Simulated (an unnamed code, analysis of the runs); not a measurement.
# linear Y chain: one bond drawn out, part 3 of 3

How fast does the current decay across a gap in a linear Y chain?

unnamed code; DFT revPBE, plane waves, PAW; relaxation of a chain's period (the session's first sound run).

So far, conductance of the junction (G₀): step 4 (transmission, stretch of the bond -0.2 Å, k-mesh 1×1×4) 1.06; step 9 (stretch of the bond 1.8 Å, k-mesh 1×1×3) 0.125; step 11 (stretch of the bond 2.5 Å, k-mesh 1×1×3) 0.0514; step 12 (stretch of the bond 3.3 Å, k-mesh 1×1×3) 0.105; step 13 (stretch of the bond 4.2 Å, k-mesh 1×1×3) 0.0249.

In doubt: warnings of the run leave room for a lower electronic state (steps 5, 9, 11), so energies may not be the lowest and differences between runs may mislead.

## Step 14: Side by side

Times are for 4 threads of Intel Xeon Gold 6455B (Sapphire Rapids), shared host. Results by setting:

| no. | stretch of the bond (Å) | conductance at 300 K (G₀) | time | memory (GiB) |
| --- | --- | --- | --- | --- |
| 1 | -0.2 | 1.061 | 94 s | 4.2 |
| 2 | 0.3 | 0.7007 | 15 min | 4.7 |
| 3 | 0.7 | 0.3426 | 1.9 min | 4.2 |
| 4 | 1.2 | 0.2324 | 1.8 min | 3.8 |
| 5 | 1.8 | 0.1252 | 2 min | 3.8 |
| 6 | 2.5 | 0.05144 | 1.7 min | 3.9 |
| 7 | 3.3 | 0.1054 | 3 min | 4.3 |
| 8 | 4.2 | 0.02489 | 2.9 min | 4.4 |

The runs together, line spin up. Table of transmission, spin up by energy, zero at the Fermi level:

| energy (eV) | -0.2 | 0.3 | 1.2 | 1.8 | 3.3 | 4.2 |
| --- | --- | --- | --- | --- | --- | --- |
| -2.000 | 0.372 | 0.242 | 0.347 | 0.927 | 0.00101 | 1.4e-4 |
| -1.790 | 0.524 | 0.291 | 0.397 | 0.137 | 0.00132 | 1.9e-4 |
| -1.615 | 0.641 | 0.232 | 0.0942 | 0.0355 | 0.00270 | 4.1e-4 |
| -1.405 | 0.762 | 0.634 | 0.161 | 0.0588 | 0.0102 | 0.00164 |
| -1.195 | 0.847 | 0.933 | 0.714 | 0.301 | 0.0479 | 0.00836 |
| -0.985 | 0.872 | 0.706 | 0.988 | 0.822 | 0.0750 | 0.0141 |
| -0.810 | 0.862 | 0.824 | 0.966 | 0.956 | 0.0415 | 0.00805 |
| -0.600 | 0.877 | 0.981 | 0.987 | 0.927 | 0.0250 | 0.00512 |
| -0.390 | 0.957 | 0.589 | 0.869 | 0.526 | 0.0287 | 0.00632 |
| -0.215 | 1.10 | 0.707 | 0.333 | 0.182 | 0.0658 | 0.0140 |
| -0.005 | 1.44 | 0.809 | 0.289 | 0.170 | 0.178 | 0.0408 |
| 0.205 | 2.29 | 1.10 | 1.00 | 0.663 | 0.511 | 0.158 |
| 0.345 | 2.94 | 2.03 | 3.38 | 2.29 | 0.843 | 0.190 |
| 0.415 | 3.19 | 1.64 | 2.87 | 1.38 | 0.409 | 0.134 |
| 0.485 | 3.40 | 1.76 | 1.82 | 1.73 | 0.352 | 0.108 |
| 0.555 | 3.66 | 3.35 | 1.04 | 0.966 | 0.289 | 0.0887 |
| 0.590 | 3.83 | 3.08 | 0.990 | 0.994 | 0.266 | 0.0826 |
| 0.800 | 4.93 | 3.23 | 1.17 | 0.781 | 0.452 | 0.156 |
| 0.870 | 2.29 | 4.06 | 1.42 | 0.903 | 0.108 | 0.0283 |
| 0.975 | 2.54 | 3.26 | 1.67 | 1.13 | 0.153 | 0.0396 |
| 1.010 | 2.51 | 2.59 | 1.05 | 0.841 | 0.183 | 0.0479 |
| 1.185 | 2.16 | 0.937 | 0.519 | 0.489 | 0.788 | 0.283 |
| 1.395 | 1.08 | 0.235 | 0.00292 | 7.1e-5 | 0.813 | 0.991 |
| 1.605 | 0 | 0.0325 | 0.00583 | 0.00300 | 0 | 0 |
| 1.815 | 0 | 0 | 0 | 0 | 0 | 0 |

## Step 15: Fit

This step: exponential fit of the tunnelling conductance (analysis of the runs above).

A straight line through the logarithm tests for exponential decay.

Conductance of the junction against stretch of one bond:

| stretch of one bond (Å) | conductance of the junction (G₀) |
| --- | --- |
| 1.800 | 0.125 |
| 2.500 | 0.0514 |
| 3.300 | 0.105 |
| 4.200 | 0.0249 |

Least-squares line through the logarithm of the conductance of the junction (ln values against stretch of one bond). The fit:

| slope | intercept | r.m.s. residual | points |
| --- | --- | --- | --- |
| -0.5233 | -1.203 | 0.4362 | 4 |

By hand, from the two widest gaps: β = ln(0.105 / 0.0249) / 0.9 Å = 1.60 per Å. With G ∝ exp(−2κd), κ = 0.802 Å⁻¹, and a flat barrier of ħ²κ²/2m = 3.81 eV·Å² × κ² = 2.45 eV would give it.

## Step 16: A varied input

This step: DFT revPBE, plane waves, PAW; transmission of a junction in a chain; changed: output.transmission.e_range = [1, -1], scf.max_iter = 100 (unnamed code).

The input of the transmission run (1.2 Å) is made doubtful on purpose.

File input.yaml:

```yaml
crystal:
  lattice:
    - [7.5, 0.0, 0.0]
    - [0.0, 7.5, 0.0]
    - [0.0, 0.0, 40.0769051528]
  atoms:
    - { symbol: "Y", position: [0.5, 0.5, 0.0], spin: 0.85 }
    - { symbol: "Y", position: [0.5, 0.5, 0.080838131], spin: 0.85 }
    - { symbol: "Y", position: [0.5, 0.5, 0.161676261], spin: 0.85 }
    - { symbol: "Y", position: [0.5, 0.5, 0.242514392], spin: 0.85 }
    - { symbol: "Y", position: [0.5, 0.5, 0.323352523], spin: 0.85 }
    - { symbol: "Y", position: [0.5, 0.5, 0.404190653], spin: 0.85 }
    - { symbol: "Y", position: [0.5, 0.5, 0.514971216], spin: 0.85 }
    - { symbol: "Y", position: [0.5, 0.5, 0.595809347], spin: 0.85 }
    - { symbol: "Y", position: [0.5, 0.5, 0.676647477], spin: 0.85 }
    - { symbol: "Y", position: [0.5, 0.5, 0.757485608], spin: 0.85 }
    - { symbol: "Y", position: [0.5, 0.5, 0.838323739], spin: 0.85 }
    - { symbol: "Y", position: [0.5, 0.5, 0.919161869], spin: 0.85 }
magnetization:
  spin_polarized: true
kpoints:
  mp_grid: { grid: [1, 1, 3] }
scf:
  occupations: { method: fermi_dirac, width: 0.05 }
  max_iter: 100
hamiltonian:
  xc: revpbe
output:
  transmission:
    e_range: [1, -1]
    de: 0.035
    kmesh: [1, 1]
    reduced_basis: true
    leads: [[11, 0]]
  dos: { projected: true, e_range: [-4, 3] }
  write_potential: true
  write_density: true
  volumetric_format: npy
```

Run with:

```
$ dft run input.yaml --threads 4 --pin off --max-ram 8192MiB --backend cpu --events-out ev --progress --plain --runs-dir out
```

It took 0.08 s on 4 threads of Intel Xeon Gold 6455B (Sapphire Rapids), shared host; peak memory 0.097 GiB.

The input was rejected at the start.

The program's message: “Error: invalid value for `output.transmission.e_range`: [1, -1] eV must be finite with min < max”

The change that led to it: output.transmission.e_range = [1, -1].

## Step 17: The same system on other settings

This step: DFT revPBE, plane waves, PAW; transmission of a junction in a chain; changed: scf.eigensolver.kind = "davidson", basis.precision = "f64" (unnamed code).

The atoms of the transmission run (1.2 Å) are kept and the input is varied, to see whether the result depends on it.

input.yaml: that of step 16 with these lines changed.

```diff
@@ -24,3 +24,3 @@
   occupations: { method: fermi_dirac, width: 0.05 }
-  max_iter: 100
+  eigensolver: { kind: davidson }
 hamiltonian:
@@ -29,3 +29,3 @@
   transmission:
-    e_range: [1, -1]
+    e_range: [-2, 2]
     de: 0.035
@@ -38 +38,3 @@
   volumetric_format: npy
+basis:
+  precision: f64
```

Elapsed: 2.1 min, on 4 threads; peak memory 3.7 GiB.

Numbers from this step:

```
energy at zero smearing                                       : -46209.8626 eV
total moment                                                  : 8.062 μB
absolute moment                                               : 15.90 μB
transmission at the energy nearest the Fermi level, spin up   : 0.2891
transmission at the energy nearest the Fermi level, spin down : 0.1388
step of the lead's Hamiltonian                                : 579.3 meV
conductance of the lead as this run defines it                : 2.789 G₀
conductance of the junction                                   : 0.2324 G₀
```

The transmission by energy, zero at the Fermi level:

| energy (eV) | spin up | spin down |
| --- | --- | --- |
| -2.00 | 0.347 | 8.1e-5 |
| -1.90 | 0.754 | 0.00179 |
| -1.86 | 0.978 | 0.00591 |
| -1.79 | 0.398 | 0.117 |
| -1.69 | 0.124 | 0.864 |
| -1.58 | 0.0909 | 0.751 |
| -1.48 | 0.113 | 0.626 |
| -1.37 | 0.204 | 0.833 |
| -1.23 | 0.583 | 0.956 |
| -1.12 | 0.906 | 0.904 |
| -1.02 | 0.984 | 0.947 |
| -0.92 | 0.987 | 0.952 |
| -0.81 | 0.966 | 0.658 |
| -0.70 | 0.955 | 0.463 |
| -0.60 | 0.987 | 0.517 |
| -0.49 | 0.971 | 0.899 |
| -0.39 | 0.869 | 0.560 |
| -0.35 | 1.32 | 0.387 |
| -0.28 | 0.961 | 0.214 |
| -0.18 | 0.300 | 0.162 |
| -0.07 | 0.265 | 0.0885 |
| -0.01 | 0.289 | 0.139 |
| 0.07 | 0.371 | 0.242 |
| 0.17 | 0.760 | 0.715 |
| 0.28 | 1.27 | 1.00 |
| 0.34 | 3.38 | 1.26 |
| 0.38 | 3.09 | 1.36 |
| 0.48 | 1.82 | 2.00 |
| 0.59 | 0.990 | 1.28 |
| 0.69 | 1.20 | 2.02 |
| 0.80 | 1.17 | 1.78 |
| 0.91 | 1.23 | 2.27 |
| 0.97 | 1.67 | 1.51 |
| 1.01 | 1.05 | 1.50 |
| 1.11 | 0.623 | 0.882 |
| 1.22 | 0.427 | 1.11 |
| 1.36 | 0.00116 | 0.896 |
| 1.47 | 0.0105 | 0.766 |
| 1.57 | 0.00645 | 1.41 |
| 1.68 | 0.00507 | 0.890 |
| 1.78 | 0.00650 | 0.481 |
| 1.89 | 0 | 0.536 |
| 1.99 | 0 | 0.207 |

Site moment by atom:

| atom | site moment (μB) |
| --- | --- |
| Y1 | 0.497 |
| Y2 | -0.642 |
| Y3 | -0.174 |
| Y4 | 0.704 |
| Y5 | 0.867 |
| Y6 | 0.759 |
| Y7 | 0.759 |
| Y8 | 0.867 |
| Y9 | 0.704 |
| Y10 | -0.174 |
| Y11 | -0.642 |
| Y12 | 0.497 |

It took 2.1 min against 1.8 min for the run it varies, and the conductance is 0.232 G₀ against 0.232 G₀.

The total moment, absolute moment, transmission at the energy nearest the Fermi level, spin up and transmission at the energy nearest the Fermi level, spin down stay within 0.2 % plus 0.001 of the run it varies.

## Step 18: What came out

```json
{
  "conductance, bond stretched by -0.2 Å": "1.06 G₀",
  "conductance, bond stretched by 0.3 Å": "0.701 G₀",
  "conductance, bond stretched by 0.7 Å": "0.343 G₀",
  "conductance, bond stretched by 1.2 Å": "0.232 G₀",
  "conductance, bond stretched by 1.8 Å": "0.125 G₀",
  "conductance, bond stretched by 2.5 Å": "0.0514 G₀",
  "conductance, bond stretched by 3.3 Å": "0.105 G₀",
  "conductance, bond stretched by 4.2 Å": "0.0249 G₀",
  "mean slope of −ln G over the 4 widest gaps": "0.52 per Å, one decade in 4.40 Å"
}
```

The conductance falls from 1.06 G₀ to 0.0249 G₀ as the bond goes from -0.2 to 4.2 Å of stretch. The fit over the 4 widest gaps begins near contact or bends, so its slope of 0.52 per Å is a mean and no vacuum decay constant. The other bonds were kept at the relaxed length, so the jump to contact of a real chain is absent. Transport is coherent and elastic here: the atoms are frozen, so scattering by vibrations plays no part. No search over magnetic orders was made; another may lie lower. In 9 runs the program finds the step of the lead's Hamiltonian too large, so longer leads may change the transmission. One term of the program's error estimate for a conductance, of a junction or of the perfect wire, reaches 486 % in this session. The program warns that another magnetic order came up in at least one run, so relaxation and transmission may not share one magnetic state, and it may not be the lowest. For the perfect chain only parallel moments were started; its antiparallel and spiral orders were not tested. Conductances of a perfect chain off the multiples of half a G0 come from band edges within the thermal window; the square box also splits pairs of bands that an isolated chain keeps degenerate, which moves such edges. The lead's cell of one atom keeps the chain straight and evenly spaced; a zigzag or dimerised form may lie lower.

[Logs are printed without paths, hosts, clocks, repeated set-up lines and the standing remarks that a program may print on its own settings, such as how far it seeks lower states.]

[Hosts, paths, dates, database ids (printed as entryN), source tags and the programs' standing remarks are cut or masked in the printed files.]
